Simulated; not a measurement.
# Band gap against hexagonality in dense BN polytypes, with a cubic quantum well in 4H

## Problem

Boron nitride with fourfold-bonded atoms is built from identical BN double layers, here called layers, which can be stacked in many orders. Cubic BN (3C) and wurtzite BN (2H) are the known end members; the longer periods are treated here as ideal model crystals. The soft, graphite-like form of BN does not belong to this family.

A stacking fault changes the gap without changing the composition, so a thin slab of one stacking inside another can trap electrons. A designer would like to estimate the effect from the stacking sequence alone.

A layer is hexagonal if its two neighbours lie over each other, and cubic otherwise. Let $h$ be the share of hexagonal layers. The gaps of 3C, 8H, 15R and 4H, computed with the PBEsol functional, are listed at the start of the solution. The remaining data are these:

| quantity | symbol | value | unit | origin |
| --- | --- | --- | --- | --- |
| hexagonality of 6H (ABCACB) | $h^*$ | 0.3333 | – | counted from the sequence |
| thickness of a cubic inclusion | $L$ | 1 | nm | chosen condition |
| mass along the stacking axis, assumed | $m^*$ | 0.4 | m₀ | chosen condition |

Constants: $\hbar^2/2m_0$ = 3.81 eV Å².

1. Derive the least-squares line for the gap against $h$, and find its scatter.
2. What gaps does the line give for 6H, inside the fitted range, and for 2H, far outside it?
3. A cubic inclusion of thickness $L$ lies in 4H. How deep is the well for electrons, and how far below the barrier is its lowest state?
4. Compare the two predicted gaps with direct calculations. Over what range is the gap linear in $h$?

## Solution

### Why the gap should rise with hexagonality

Runs of cubic stacking act as wells for the lowest conduction state. Shorter runs confine it more and raise its energy, so the gap grows with $h$. This argument gives the sign of the trend but not its shape. The straight line, the form of Choyke, Hamilton and Patrick, is empirical:

$$Y=a+bX,\qquad X=h,\quad Y=E_g .$$

### The least-squares line

The sum of squared deviations is $Q=\sum_i (Y_i-a-bX_i)^2$. Setting $\partial Q/\partial a=0$ gives

$$\sum_i (Y_i-a-bX_i)=0\quad\Rightarrow\quad a=\bar Y-b\bar X .$$

With $u_i=X_i-\bar X$ and $w_i=Y_i-\bar Y$, this leaves

$$Q=\sum_i (w_i-bu_i)^2,\qquad \frac{dQ}{db}=-2S_{xy}+2bS_{xx}=0\quad\Rightarrow\quad b=\frac{S_{xy}}{S_{xx}},$$

where $S_{xy}=\sum u_iw_i$ and $S_{xx}=\sum u_i^2$. The second derivative, $2S_{xx}$, is positive, so this is a minimum.

Gap Y against the hexagonality X; u = X less its mean, w = Y less its mean; the sums of the last two columns are S_xx and S_xy (computed: unnamed code, plane waves, PAW, PBEsol, cell and atoms relaxed, smallest gap on the mesh and on lines of high symmetry):

| stacking | X | Y (eV) | u | w | u² | u·w |
| --- | --- | --- | --- | --- | --- | --- |
| 3C | 0.000 | 4.293 | −0.2875 | −0.5790 | 0.08266 | 0.16646 |
| 8H | 0.250 | 4.780 | −0.0375 | −0.0920 | 0.00141 | 0.00345 |
| 15R | 0.400 | 5.049 | 0.1125 | 0.1770 | 0.01266 | 0.01991 |
| 4H | 0.500 | 5.366 | 0.2125 | 0.4940 | 0.04516 | 0.10497 |
| sum | 1.150 | 19.488 |  |  | 0.14189 | 0.29479 |
| mean | 0.2875 | 4.8720 |  |  |  |  |

The slope, per unit of $h$, and the intercept are

$$b=\frac{0.29479}{0.14189}\ \text{eV}=2.078\ \text{eV},$$

$$a=4.8720\ \text{eV}-2.078\ \text{eV}\times0.2875=4.2746\ \text{eV}.$$

Residuals of the line, Y less (intercept + slope × X) (arithmetic):

| X | Y | line | residual |
| --- | --- | --- | --- |
| 0.000 | 4.293 | 4.2746 | 0.0184 |
| 0.250 | 4.780 | 4.7941 | −0.0141 |
| 0.400 | 5.049 | 5.1058 | −0.0568 |
| 0.500 | 5.366 | 5.3136 | 0.0524 |

Two parameters were fitted to four points, so two degrees of freedom remain. Squaring the residuals $r_i$, adding them, dividing by 2 and taking the root gives

$$s=\sqrt{\frac{\sum_i r_i^2}{n-2}}=0.057\ \text{eV}.$$

### Predictions for 6H and 2H

In the sequence ABCACB, repeated periodically, only the two A layers have like neighbours. Hence $h^*=2/6$, and

$$E^*=4.2746\ \text{eV}+2.078\ \text{eV}\times0.3333=4.967\ \text{eV}.$$

In 2H every layer is hexagonal, so $h=1$:

$$E_{2H}=4.2746\ \text{eV}+2.078\ \text{eV}=6.353\ \text{eV}.$$

### The cubic inclusion as a finite well

Between 3C and 4H, $h$ changes by one half. The line therefore gives

$$\Delta E=\frac{b}{2}=\frac{2.078\ \text{eV}}{2}=1.04\ \text{eV}.$$

Assume that this whole difference appears in the conduction band, so that the well depth is $V_0=\Delta E$. Take the same mass $m^*$ inside and outside. The lowest state is even: $\cos kz$ for $|z|<L/2$ and a multiple of $e^{-\kappa|z|}$ outside. Measured from the well bottom, its energy $E$ obeys

$$E=\frac{\hbar^2k^2}{2m^*},\qquad V_0-E=\frac{\hbar^2\kappa^2}{2m^*}.$$

Continuity of the wave function and its slope gives $k\tan(kL/2)=\kappa$. Now let $u=kL/2$, no longer the deviation used in the fit, and define $u_0^2=m^*V_0L^2/(2\hbar^2)$. Then

$$u\tan u=\sqrt{u_0^2-u^2}\quad\Rightarrow\quad \frac{u^2}{\cos^2u}=u_0^2\quad\Rightarrow\quad u=u_0\cos u .$$

For infinite walls $u=\pi/2$, and the confinement energy is

$$E_\infty=\frac{\hbar^2}{2m_0}\frac{(\pi/L)^2}{m^*/m_0}.$$

With $L=1\ \text{nm}=10\ \text{Å}$,

$$E_\infty=\frac{3.81\ \text{eV Å}^2\times(0.3142\ \text{Å}^{-1})^2}{0.4}=0.940\ \text{eV}.$$

The definition of $u_0$ then becomes

$$u_0=\frac{\pi}{2}\sqrt{\frac{V_0}{E_\infty}}=\frac{\pi}{2}\sqrt{\frac{1.04}{0.940}}=1.65 .$$

Bisection of $u-u_0\cos u$ between 0 and $\pi/2$, with angles in radians, gives $u=0.954$. Since $E=V_0(u/u_0)^2$, the binding energy is

$$E_b=V_0\left[1-\left(\frac{u}{u_0}\right)^2\right]=1.04\ \text{eV}\left[1-\left(\frac{0.954}{1.65}\right)^2\right]=0.692\ \text{eV}.$$

The state lies 0.348 eV above the well bottom, well below the infinite-wall value, because the wave function spreads into the 4H.

### Where the line holds and where it breaks

| quantity | model | reference value | unit | model less reference |
| --- | --- | --- | --- | --- |
| gap of 6H | 4.967 | 5.040 (a) | eV | −0.073 (−1.4 %) |
| gap of 2H, extrapolated | 6.353 | 4.958 (a) | eV | +1.39 (+28 %) |

(a) Full calculation: unnamed code, plane waves, PAW, PBEsol, cell and atoms relaxed, smallest gap on the mesh and on lines of high symmetry.

The references are calculations with the same program and functional as the fitted gaps. They test the dependence on stacking, not the absolute gap. PBEsol understates all these gaps by a similar amount, which makes the slope more reliable than the intercept.

For 6H the line is 0.073 eV too low, a miss comparable with its own scatter. The computed gaps also show what $h$ leaves out. The longest cubic run has three layers in the usual form of 8H, two in both 15R and 6H, and one in 4H. The gaps of 15R and 6H differ by only 0.009 eV, although the line separates them by about 0.14 eV. This accounts for the signs of both deviations: 15R lies below the line and 6H above it.

For 2H the line fails, by 1.39 eV. The computed gap is even about 0.41 eV below that of 4H, so no steadily rising curve could serve. The reason is a change of conduction valley. Cubic BN has its conduction minimum at X, which projects onto M in the plane of the layers; wurtzite BN has its minimum at K. Ideal stacking conserves the in-plane wave vector, so these are separate families of states. A line fitted to one cannot foresee when the other becomes lowest. The full calculation shows this directly: in 2H the states of the M family still begin roughly 6.3 eV above the valence edge, near the extrapolated line, but the K valley lies far below them.

The straight rise ends even before the valley changes. In a further full calculation, 9R, with two thirds of its layers hexagonal, has nearly the same gap as 4H and lies roughly 0.3 eV below the line. Like 4H, it has cubic runs of one layer. The gap is therefore approximately linear in $h$ only from 3C to 4H.

### How far to trust the well

The well estimate has not been tested against a calculation of the inclusion. Differentiating $u=u_0\cos u$ gives

$$\frac{d\ln u}{d\ln u_0}=\frac{1}{1+u\tan u}\approx0.4 .$$

At fixed depth, $E$ therefore varies roughly as $(m^*)^{-0.6}$. A mass larger by a quarter would deepen the level by only about 0.04 eV.

The band alignment matters more. At fixed mass $E$ varies roughly as $V_0^{0.4}$, so most of any change in depth passes into $E_b$. If the valence edge is higher in the cubic slab than in 4H, the electron well is shallower than $\Delta E$; if it is lower, the well is deeper. Polarisation charges at the boundaries also tilt the well: a field of 1 MV/cm would give a drop of 0.1 eV across the slab. Finally, 1 nm is only about five layers, which strains the effective-mass picture.

### Rule of thumb

From 3C to 4H, the PBEsol gap of dense BN rises by about 0.2 eV for each tenth of the layers that turns hexagonal, with an error of up to about 0.1 eV in the cases tried. At similar $h$, compare the longest cubic runs first. The rule must not be extended beyond 4H, least of all to wurtzite BN, or used for absolute gaps.

Wall times in the study that this comes from, which may hold more runs than are used here (cell relaxation and bands, PBEsol, BN, cutoff 600 eV), on shared hosts:

| atoms | k-mesh | hardware | wall time |
| --- | --- | --- | --- |
| 2 | 16×16×16 | 4 threads of Arm Neoverse V1 | 4.3 s |
| 16 | 15×15×2 | 4 threads of Arm Neoverse V2 | 51 s |
| 12 | 15×15×3 | 4 threads of Arm Neoverse V2 | 28 s |
| 10 | 15×15×15 | 4 threads of Arm Neoverse V2 | 2.2 min |
| 8 | 15×15×4 | 4 threads of Arm Neoverse V2 | 18 s |
| 6 | 15×15×15 | 4 threads of Arm Neoverse V1 | 76 s |
| 4 | 15×15×8 | 4 threads of Arm Neoverse V1 | 12 s |
